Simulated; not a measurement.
# Surface bands of Cr(100), 13 layers

Wanted: the surface levels of Cr(100), 13 layers, and its levels against the vacuum.

Method: plane-wave DFT, PBE, built-in PAW.

**1. The starting structure**

The cell holds 13 atoms: 13 Cr. Cell: a = 2.880 Å, b = 2.880 Å, c = 35.280 Å, α = 90.0°, β = 90.0°, γ = 90.0°. Vacuum lies along c.

**2. Relaxing the slab**

The structure is relaxed first, because levels and dipoles at a surface follow the positions of the outer atoms.

input.yaml

```yaml
crystal:
  lattice:
    - [2.88, 0.0, 0.0]
    - [0.0, 2.88, 0.0]
    - [0.0, 0.0, 35.28]
  atoms:
    - { symbol: Cr, position: [0.0, 0.0, 0.2551020408], spin: 2.0 }
    - { symbol: Cr, position: [0.5, 0.5, 0.2959183673], spin: -2.0 }
    - { symbol: Cr, position: [0.0, 0.0, 0.3367346939], spin: 2.0 }
    - { symbol: Cr, position: [0.5, 0.5, 0.3775510204], spin: -2.0 }
    - { symbol: Cr, position: [0.0, 0.0, 0.4183673469], spin: 2.0 }
    - { symbol: Cr, position: [0.5, 0.5, 0.4591836735], spin: -2.0 }
    - { symbol: Cr, position: [0.0, 0.0, 0.5], spin: 2.0 }
    - { symbol: Cr, position: [0.5, 0.5, 0.5408163265], spin: -2.0 }
    - { symbol: Cr, position: [0.0, 0.0, 0.5816326531], spin: 2.0 }
    - { symbol: Cr, position: [0.5, 0.5, 0.6224489796], spin: -2.0 }
    - { symbol: Cr, position: [0.0, 0.0, 0.6632653061], spin: 2.0 }
    - { symbol: Cr, position: [0.5, 0.5, 0.7040816327], spin: -2.0 }
    - { symbol: Cr, position: [0.0, 0.0, 0.7448979592], spin: 2.0 }
magnetization:
  spin_polarized: true
kpoints:
  mp_grid: { grid: [14, 14, 1] }
hamiltonian:
  xc: pbe
scf:
  occupations: { method: fermi_dirac, width: 0.1 }
  convergence: { dr2_threshold: 1.0e-08 }
efield:
  axis: 3
  dipole_correction: true
  ramp_position: 0.97
  ramp_width: 0.06
relax:
  f_tol: 0.01
  max_steps: 60
  constraints: [{ sites: [3, 4, 5, 6, 7, 8, 9] }]
output:
  write_potential: true
  write_density: true
  volumetric_format: npy
```

The run is started by

```bash
$ dft run input.yaml --threads 4 --pin off --max-ram 6144MiB --backend cpu --events-out ev --progress --plain --runs-dir out
```

Numbers of over 12 decimals in the logs are rounded to 6 here.

Log:

```text
Engine: dft, x86_64-unknown-linux-gnu
Pseudopotentials: kind: paw
Pseudopotential: Cr, paw, valence charge 14, recommended cutoff 420 eV (normal), Cr.paw
Functional definition: PBE
  parameter kappa = 0.804
  parameter beta = 0.066725
  exchange = pbe_x(kappa = kappa, mu = beta*pi^2/3)
  correlation = pbe_c(beta = beta)
Crystal: 13 atoms, lattice volume = 292.626 Å³
Basis set: ecut = 420 eV, 5705 PW (Γ), exchange–correlation on 40×40×480 points (8 copies of the dense FFT grid, shifted against one another)
Bands: 125, of which v1, the nominal top of the filled ones, is band 91 counted from 1 (90 counted from 0)
Symmetry: 8 space group operations
k-points: 36 of 196
Non-local potential: Cr, projectors of the file, l = 0: 3, l = 1: 2, l = 2: 3, l = 3: 1
PAW form: soft (Blöchl's): semilocal exchange-correlation on the pseudo side does not see the compensation charge
PAW one-centre angular grid: Cr, 590 points (default); XC on 64 Gauss nodes
Initial density: superposition of atomic densities (neutral atoms: chi_scale 0, normalization atom)
Starting moments: Σ|m| = 26 μB on 13 of 13 sites
Initial wavefunctions: pseudopotential atomic-orbital guess
Functional: x = pbe(κ = 0.804, μ = 0.219515), c = pbe(β = 0.066725)
SCF iter   1: F=—  HF=-43933.733508 eV  |F-HF|=—  |Δ(HF+E_count)|=         —  Δρ=8.38e-2 (↑8.06e-2 ↓8.38e-2)  dr2=9.97e1  dr2_m=1.48e0  M=2.476 μB ∫|m|=19.026 μB  β_m=1.00  ethr=3.10e-3  p=0.000 e·Å  D=4.77e-13 V/Å  ΔV_dip=-0.00 eV  dr2_dipole=1.58e-7  V_vac-E_F(+/−)=6.70/6.70 eV  ⟨swp⟩=8.0  Hψ=40130  notcnv=0  defer=2
Mixer restart at iter 1: flushing history
efield: sawtooth ramp at fractional position 0.9700 (set: `efield.ramp_position`, or a place that a band, a saddle search or an elastic batch's reference lends), width 0.0600; the density the first Hamiltonian is built on has a dipole p = 0.000 e·Å; the dipole correction subtracts the counter field D = 4.77e-13 V/Å, which shifts the + side's vacuum level by -0.00 eV against the − side's; the planar-averaged density in the ramp window peaks in size at 6.0e-6 e/Å³
preconditioner: auto → LDOS  [metal: Δε(μ)=0.054 eV  Ē_g=5.125 eV  σ=0.100 eV  W_gap=0.13  n_scr=88 (ndim 8)  ℏωp=19.2 eV  f_vac=0.424  D(μ)=5.05/eV (n_scr^D=18)]
spin=Collinear: LDOS preconditioning applied to the charge; magnetization (m = ρ↑ − ρ↓) channel mixes plain (no charge-response kernel on spin).
SCF iter   2: F=—  HF=-43908.808826 eV  |F-HF|=—  |Δ(HF+E_count)|=    2.49e1  Δρ=2.80e-2 (↑2.34e-2 ↓2.80e-2)  dr2=1.28e1  dr2_m=4.14e-1  M=2.772 μB ∫|m|=20.644 μB  β_m=0.34  ethr=3.10e-3  p=-0.000 e·Å  D=-8.22e-6 V/Å  ΔV_dip=0.00 eV  dr2_dipole=2.10e-8  V_vac-E_F(+/−)=5.09/5.09 eV  ⟨swp⟩=3.1  Hψ=23398  notcnv=0  defer=178
density mixer auto → msr1: a metal under ldos (density of states about μ 1.90 of a free-electron gas's, 88 screened modes)
SCF iter   3: F=—  HF=-43907.069477 eV  |F-HF|=—  |Δ(HF+E_count)|=    1.74e0  Δρ=1.80e-2 (↑1.64e-2 ↓1.80e-2)  dr2=7.16e-1  dr2_m=5.27e-1  M=2.985 μB ∫|m|=20.972 μB  β_m=0.57  ethr=3.10e-3  p=-0.000 e·Å  D=-7.74e-6 V/Å  ΔV_dip=0.00 eV  dr2_dipole=5.10e-9  V_vac-E_F(+/−)=4.25/4.25 eV  ⟨swp⟩=2.8  Hψ=15300  notcnv=0  defer=57
SCF iter   4: F=—  HF=-43907.269939 eV  |F-HF|=—  |Δ(HF+E_count)|=   2.00e-1  Δρ=6.29e-3 (↑6.29e-3 ↓6.17e-3)  dr2=3.60e-2  dr2_m=9.03e-2  M=3.318 μB ∫|m|=20.950 μB  β_m=0.79  ethr=3.93e-4  p=-0.000 e·Å  D=-2.18e-6 V/Å  ΔV_dip=0.00 eV  dr2_dipole=3.53e-9  V_vac-E_F(+/−)=3.91/3.91 eV  ⟨swp⟩=3.0  Hψ=16094  notcnv=0  defer=57
SCF iter   5: F=—  HF=-43907.663719 eV  |F-HF|=—  |Δ(HF+E_count)|=         —  Δρ=1.64e-2 (↑1.64e-2 ↓1.49e-2)  dr2=7.68e-2  dr2_m=6.43e-1  M=3.977 μB ∫|m|=21.032 μB  β_m=0.79  ethr=1.98e-5  p=-0.000 e·Å  D=-1.30e-6 V/Å  ΔV_dip=0.00 eV  dr2_dipole=6.79e-9  V_vac-E_F(+/−)=3.79/3.79 eV  ⟨swp⟩=3.0  Hψ=20112  notcnv=0  defer=55
SCF iter   6: F=—  HF=-43907.577657 eV  |F-HF|=—  |Δ(HF+E_count)|=   8.61e-2  Δρ=4.81e-3 (↑4.81e-3 ↓4.65e-3)  dr2=6.55e-2  dr2_m=5.07e-2  M=4.019 μB ∫|m|=20.654 μB  β_m=0.87  ethr=1.98e-5  p=-0.000 e·Å  D=-1.14e-6 V/Å  ΔV_dip=0.00 eV  dr2_dipole=6.38e-11  V_vac-E_F(+/−)=3.72/3.72 eV  ⟨swp⟩=3.0  Hψ=20009  notcnv=0  defer=53
SCF iter   7: F=—  HF=-43907.622651 eV  |F-HF|=—  |Δ(HF+E_count)|=   4.50e-2  Δρ=6.77e-3 (↑6.37e-3 ↓6.77e-3)  dr2=1.27e-1  dr2_m=7.92e-2  M=4.066 μB ∫|m|=20.462 μB  β_m=0.71  ethr=1.98e-5  p=-0.000 e·Å  D=-1.59e-6 V/Å  ΔV_dip=0.00 eV  dr2_dipole=1.70e-8  V_vac-E_F(+/−)=3.70/3.70 eV  ⟨swp⟩=3.0  Hψ=19527  notcnv=0  defer=52
SCF iter   8: F=—  HF=-43907.570147 eV  |F-HF|=—  |Δ(HF+E_count)|=   5.25e-2  Δρ=1.26e-3 (↑1.22e-3 ↓1.26e-3)  dr2=8.22e-3  dr2_m=3.41e-3  M=4.054 μB ∫|m|=20.289 μB  β_m=0.86  ethr=1.98e-5  p=-0.000 e·Å  D=-1.44e-6 V/Å  ΔV_dip=0.00 eV  dr2_dipole=2.79e-9  V_vac-E_F(+/−)=3.68/3.68 eV  ⟨swp⟩=2.7  Hψ=18839  notcnv=0  defer=52
SCF iter   9: F=—  HF=-43907.569864 eV  |F-HF|=—  |Δ(HF+E_count)|=   2.84e-4  Δρ=1.10e-3 (↑1.10e-3 ↓4.23e-4)  dr2=3.87e-3  dr2_m=9.43e-4  M=4.050 μB ∫|m|=20.153 μB  β_m=0.68  ethr=4.52e-6  p=-0.000 e·Å  D=-2.90e-7 V/Å  ΔV_dip=0.00 eV  dr2_dipole=1.16e-10  V_vac-E_F(+/−)=3.69/3.69 eV  ⟨swp⟩=3.1  Hψ=16498  notcnv=0  defer=52
SCF iter  10: F=—  HF=-43907.568560 eV  |F-HF|=—  |Δ(HF+E_count)|=   1.30e-3  Δρ=2.09e-4 (↑2.07e-4 ↓2.09e-4)  dr2=7.09e-5  dr2_m=9.94e-5  M=4.051 μB ∫|m|=20.139 μB  β_m=0.71  ethr=2.13e-6  p=-0.000 e·Å  D=-1.87e-7 V/Å  ΔV_dip=0.00 eV  dr2_dipole=7.32e-10  V_vac-E_F(+/−)=3.69/3.69 eV  ⟨swp⟩=2.3  Hψ=13737  notcnv=0  defer=52
SCF iter  11: F=—  HF=-43907.568587 eV  |F-HF|=—  |Δ(HF+E_count)|=   2.67e-5  Δρ=1.08e-4 (↑1.08e-4 ↓1.00e-4)  dr2=3.06e-5  dr2_m=2.32e-5  M=4.051 μB ∫|m|=20.160 μB  β_m=0.81  ethr=3.90e-8  p=-0.000 e·Å  D=-1.28e-7 V/Å  ΔV_dip=0.00 eV  dr2_dipole=9.48e-13  V_vac-E_F(+/−)=3.70/3.70 eV  ⟨swp⟩=3.0  Hψ=18159  notcnv=0  defer=52
SCF iter  12: F=—  HF=-43907.568585 eV  |F-HF|=—  |Δ(HF+E_count)|=   2.44e-6  Δρ=4.34e-5 (↑4.34e-5 ↓3.33e-5)  dr2=1.12e-5  dr2_m=1.26e-6  M=4.050 μB ∫|m|=20.162 μB  β_m=0.78  ethr=1.68e-8  p=-0.000 e·Å  D=-8.14e-8 V/Å  ΔV_dip=0.00 eV  dr2_dipole=4.92e-11  V_vac-E_F(+/−)=3.70/3.70 eV  ⟨swp⟩=2.2  Hψ=14637  notcnv=0  defer=52
SCF iter  13: F=—  HF=-43907.568583 eV  |F-HF|=—  |Δ(HF+E_count)|=   1.39e-6  Δρ=4.39e-5 (↑3.55e-5 ↓4.39e-5)  dr2=4.58e-6  dr2_m=2.97e-6  M=4.050 μB ∫|m|=20.160 μB  β_m=0.65  ethr=6.16e-9  p=-0.000 e·Å  D=-2.81e-8 V/Å  ΔV_dip=0.00 eV  dr2_dipole=5.90e-14  V_vac-E_F(+/−)=3.70/3.70 eV  ⟨swp⟩=2.9  Hψ=17524  notcnv=0  defer=52
[...]
SCF iter   4: F=—  HF=-43907.615192 eV  |F-HF|=—  |Δ(HF+E_count)|=   8.17e-5  Δρ=6.57e-5 (↑6.08e-5 ↓6.57e-5)  dr2=2.86e-5  dr2_m=6.53e-6  M=3.890 μB ∫|m|=19.365 μB  β_m=0.68  ethr=1.24e-7  p=0.000 e·Å  D=1.29e-9 V/Å  ΔV_dip=-0.00 eV  dr2_dipole=2.91e-13  V_vac-E_F(+/−)=3.72/3.72 eV  ⟨swp⟩=2.0  Hψ=12213  notcnv=0  defer=51
SCF iter   5: F=—  HF=-43907.615200 eV  |F-HF|=—  |Δ(HF+E_count)|=   7.90e-6  Δρ=5.98e-5 (↑5.98e-5 ↓5.59e-5)  dr2=1.18e-5  dr2_m=7.04e-6  M=3.888 μB ∫|m|=19.354 μB  β_m=0.72  ethr=1.57e-8  p=0.000 e·Å  D=1.84e-8 V/Å  ΔV_dip=-0.00 eV  dr2_dipole=3.30e-14  V_vac-E_F(+/−)=3.72/3.72 eV  ⟨swp⟩=3.2  Hψ=16479  notcnv=0  defer=51
SCF iter   6: F=—  HF=-43907.615202 eV  |F-HF|=—  |Δ(HF+E_count)|=   1.35e-6  Δρ=1.98e-5 (↑1.98e-5 ↓1.46e-5)  dr2=2.66e-6  dr2_m=6.63e-7  M=3.888 μB ∫|m|=19.352 μB  β_m=0.77  ethr=6.48e-9  p=0.000 e·Å  D=8.76e-9 V/Å  ΔV_dip=-0.00 eV  dr2_dipole=2.29e-13  V_vac-E_F(+/−)=3.72/3.72 eV  ⟨swp⟩=2.3  Hψ=12458  notcnv=0  defer=51
SCF iter   7: F=—  HF=-43907.615202 eV  |F-HF|=—  |Δ(HF+E_count)|=   4.46e-7  Δρ=9.98e-6 (↑9.98e-6 ↓9.76e-6)  dr2=3.19e-7  dr2_m=2.28e-7  M=3.888 μB ∫|m|=19.351 μB  β_m=0.75  ethr=1.46e-9  p=-0.000 e·Å  D=-1.00e-8 V/Å  ΔV_dip=0.00 eV  dr2_dipole=2.48e-15  V_vac-E_F(+/−)=3.71/3.71 eV  ⟨swp⟩=2.1  Hψ=12206  notcnv=0  defer=51
SCF iter   8: F=—  HF=-43907.615202 eV  |F-HF|=—  |Δ(HF+E_count)|=   3.44e-8  Δρ=3.18e-6 (↑3.18e-6 ↓2.78e-6)  dr2=5.35e-8  dr2_m=1.78e-8  M=3.888 μB ∫|m|=19.350 μB  β_m=0.65  ethr=1.75e-10  p=-0.000 e·Å  D=-5.56e-9 V/Å  ΔV_dip=0.00 eV  dr2_dipole=8.33e-15  V_vac-E_F(+/−)=3.71/3.71 eV  ⟨swp⟩=3.1  Hψ=16895  notcnv=0  defer=51
SCF iter   9: F=—  HF=-43907.615202 eV  |F-HF|=—  |Δ(HF+E_count)|=   8.03e-9  Δρ=1.25e-6 (↑1.25e-6 ↓1.19e-6)  dr2=1.81e-9  dr2_m=3.60e-9  M=3.888 μB ∫|m|=19.350 μB  β_m=0.81  ethr=2.94e-11  p=-0.000 e·Å  D=-3.09e-9 V/Å  ΔV_dip=0.00 eV  dr2_dipole=8.95e-15  V_vac-E_F(+/−)=3.71/3.71 eV  ⟨swp⟩=2.7  Hψ=14750  notcnv=0  defer=51
SCF iter  10: F=—  HF=-43907.615202 eV  |F-HF|=—  |Δ(HF+E_count)|=   3.06e-9  Δρ=1.16e-6 (↑1.16e-6 ↓9.24e-7)  dr2=1.91e-8  dr2_m=2.26e-10  M=3.888 μB ∫|m|=19.350 μB  β_m=0.75  ethr=1.00e-12  p=-0.000 e·Å  D=-1.03e-9 V/Å  ΔV_dip=0.00 eV  dr2_dipole=3.04e-13  V_vac-E_F(+/−)=3.71/3.71 eV  ⟨swp⟩=3.3  Hψ=19709  notcnv=0  defer=51
SCF iter  11: F=-43907.615202 eV  HF=-43907.615202 eV  |F-HF|=3.22e-9  |Δ(HF+E_count)|=  9.90e-10  Δρ=3.13e-7 (↑3.13e-7 ↓2.56e-7)  dr2=3.17e-9  dr2_m=1.47e-11  M=3.888 μB ∫|m|=19.350 μB  ethr=1.00e-12  p=0.000 e·Å  D=3.19e-10 V/Å  ΔV_dip=-0.00 eV  dr2_dipole=2.60e-14  V_vac-E_F(+/−)=3.71/3.71 eV  ⟨swp⟩=5.6  Hψ=47595  notcnv=0
SCF 5 converged in 11 iterations: F = -43907.615202 eV  dr2 = 3.17e-9
relax step   5: F+E_penalty+E_count = -43907.61520217 eV  Δ(F+E_penalty+E_count) = -3.855e-4 eV  max|allowed force component| = 1.053e-3 eV/Å  Δτ_max = 0.0087 Å  (11 SCF iters, accepted)
NSCF: frozen V_eff on 36 k-points
the band table was solved once a step of the walk had ended and its energy, with any forces and stress, was formed, with the checks that follow a solve (36700 applications of the Hamiltonian). They found nothing against the state; the energy, forces and stress were not computed again (output.eigenvalues in the input reference)
WARN: The output density's exchange-correlation potential varies sharply where the density is thin. Do not read a vacuum level from v_tot or v_xc, or from such a field of the output density. On a cell that repeats whose density bears no net charge and no dipole along the vacuum's axis use v_es (v_loc + v_h of the components); under efield.dipole_correction with no amplitude use v_es + v_field, which holds any externa [...]
SCF converged after 11 iterations
Magnetization: 3.8883 μB (92.9442 up, 89.0558 down)
Absolute magnetization: 19.3495 μB (∫|ρ↑−ρ↓|, with the PAW one-centre terms)
Spin contamination: 3.7484 ħ² per cell (⟨S²⟩ above its minimum at these occupations)
Per-site moments (μB) at R_I (Å): [(2.372078, 1.006580), (-1.399964, 1.006580), (1.184739, 1.022150), (-1.085687, 1.022150), (1.090284, 1.028838), (-1.081730, 1.028838), (1.084968, 1.028838), (-1.081730, 1.028838), (1.090284, 1.028838), (-1.085687, 1.022150), (1.184739, 1.022150), (-1.399964, 1.006580), (2.372078, 1.006580)]
Free energy (F): -43907.615202 eV
Harris-Foulkes:  -43907.615202 eV  (|F-HF|=3.22e-9)
Internal energy: -43907.400161 eV  (E = F + TS)
E sigma→0 (E₀):  -43907.507682 eV
Entropy (-TS):   -0.215041 eV (-16.542 meV/atom)
Fermi energy:    8.266333 eV
Dipole field:    D = -0.000000 V/Å  (p = -0.000000 e·Å, saw-weighted, corrected)
Work function:   Φ+ = 3.7145 eV   Φ− = 3.7145 eV
Levels:          The Fermi level and band energies are counted from a zero that moves with the ramp; work functions are not
--- Per-component energies (eV) ---
  E_band       = -3878.130840
  E_kinetic    = 4455.155310
  E_local      = -489433.916452  (includes V_loc(G=0)·N_el)
  E_nonlocal   = 1034.043947
  E_hartree    = 242753.138470
  E_xc         = -1815.306597
  E_vxc        = -2315.389975  (∫ρ·V_xc dr)
  E_paw        = -15542.847203  (= ΣΔE_a)
  E_vpaw       = -3124.338032  (= ΣTr[D̂ρ^β])
  E_aug_tail   = 0.004796  (compensation charges beyond the density's cutoff)
  E_efield     = 0.000000  (sawtooth field / dipole correction)
  E_vefield    = 0.000000  (∫n·V_field dr)
  E_ewald      = 214642.327568
  E_smearing   = -0.215041  (= −TS)
  E_closure    = 0.000000  (closes the sum)
  Σ components = -43907.615202   (vs F -43907.615202, Δ=0.00e0)
--- Forces (eV/Å), atoms counted from 1 ---
  atom   1  Cr    -0.00000000     0.00000000    -0.00041946
  atom   2  Cr     0.00000000     0.00000000    -0.00084690
  atom   3  Cr    -0.00000000     0.00000000    -0.00105320
  atom   4  Cr     0.00000000     0.00000000     0.06670209
  atom   5  Cr     0.00000000     0.00000000     0.09083979
  atom   6  Cr     0.00000000     0.00000000    -0.01335772
  atom   7  Cr     0.00000000     0.00000000     0.00000001
  atom   8  Cr    -0.00000000     0.00000000     0.01335771
  atom   9  Cr     0.00000000     0.00000000    -0.09083982
  atom  10  Cr     0.00000000     0.00000000    -0.06670211
  atom  11  Cr    -0.00000000     0.00000000     0.00105324
  atom  12  Cr    -0.00000000     0.00000000     0.00084697
  atom  13  Cr     0.00000000     0.00000000     0.00041950
  max |Σ_I F_I| component: 1.02e-7 eV/Å
--- Band table (eV; the first three rows and the last of 72) ---
  k-point 0 ↑: bands = [... 87 lower, 7.4220, 7.4312, 7.4312, 7.4839, 7.6239, 7.7955, 7.9878, 8.0096, ... 30 higher]
  k-point 1 ↑: bands = [... 87 lower, 7.5796, 7.5875, 7.5914, 7.7431, 7.8657, 7.9017, 7.9863, 8.0517, ... 30 higher]
  k-point 2 ↑: bands = [... 87 lower, 7.5392, 7.6701, 7.7967, 7.8741, 7.8777, 7.8823, 8.0030, 8.0194, ... 30 higher]
  k-point 35 ↓: bands = [... 87 lower, 8.9262, 8.9262, 9.2350, 9.2350, 9.3717, 9.3818, 9.3927, 9.4005, ... 30 higher]
--- Relaxed structure (5 steps of the walk, 5 accepted, 0 SCFs on fresh bases) ---
  F+E_penalty+E_count = -43907.61520217 eV   max|allowed force component| = 1.053e-3 eV/Å
  atoms:
    - { symbol: Cr, position: [0, 0.0, 0.257408] }
    - { symbol: Cr, position: [0.5, 0.5, 0.295513] }
    - { symbol: Cr, position: [0, 0.0, 0.337536] }
    - { symbol: Cr, position: [0.5, 0.5, 0.3775510204] }
    - { symbol: Cr, position: [0.0, 0.0, 0.418367] }
    - { symbol: Cr, position: [0.5, 0.5, 0.4591836735] }
    - { symbol: Cr, position: [0.0, 0.0, 0.5] }
    - { symbol: Cr, position: [0.5, 0.5, 0.540816] }
    - { symbol: Cr, position: [0.0, 0.0, 0.5816326531] }
    - { symbol: Cr, position: [0.5, 0.5, 0.622449] }
    - { symbol: Cr, position: [0, 0.0, 0.662464] }
    - { symbol: Cr, position: [0.5, 0.5, 0.704487] }
    - { symbol: Cr, position: [0, 0.0, 0.742592] }
```

The job ended after 4.9 min (4 threads of Intel Xeon 6975P-C (Granite Rapids), shared host; peak memory 2.4 GiB).

Step by step:

```
step  energy less that of the first step (eV)  largest force component (eV/Å)
   1                                   0.0000                          0.4632
   2                                  -0.0292                          0.3347
   3                                  -0.0451                          0.1093
   4                                  -0.0462                          0.0225
   5                                  -0.0466                          0.0011
```

The run keeps the 8 symmetry operations that it works with, so distortions that break them were not tested.

The atoms that moved most (Å):

```
atom     dx     dy      dz  length
Cr13  0.000  0.000  -0.081   0.081
 Cr1  0.000  0.000   0.081   0.081
Cr11  0.000  0.000  -0.028   0.028
 Cr3  0.000  0.000   0.028   0.028
 Cr2  0.000  0.000  -0.014   0.014
Cr12  0.000  0.000   0.014   0.014
```

Numbers from this step:

```yaml
energy_at_zero_smearing: -43907.5077 eV
total_moment: 3.888 μB
work_function_upper_face: 3.714 eV
```

Site moment by atom:

```
atom  site moment (μB)
 Cr1              2.37
 Cr2             -1.40
 Cr3              1.18
 Cr4             -1.09
 Cr5              1.09
 Cr6             -1.08
 Cr7              1.08
 Cr8             -1.08
 Cr9              1.09
Cr10             -1.09
Cr11              1.18
Cr12             -1.40
Cr13              2.37
```

The relaxation took 5 steps and lowered the energy by 0.047 eV; the largest force on the free atoms ends at 0.0011 eV/Å.

The work function of the upper face is 3.71 eV.

(Part 1 of 3 ends here.)

[Logs are printed without paths, hosts, clocks, repeated set-up lines and the standing remarks that a program may print on its own settings, such as how far it seeks lower states.]

[Hosts, paths, dates, database ids (printed as entryN), source tags and the programs' standing remarks are cut or masked in the printed files.]

[Maps of the electrostatic potential energy from the program leave out the sawtooth potential of an applied field or a dipole correction, so their vacuum need not be flat; planar profiles and work functions include it.]
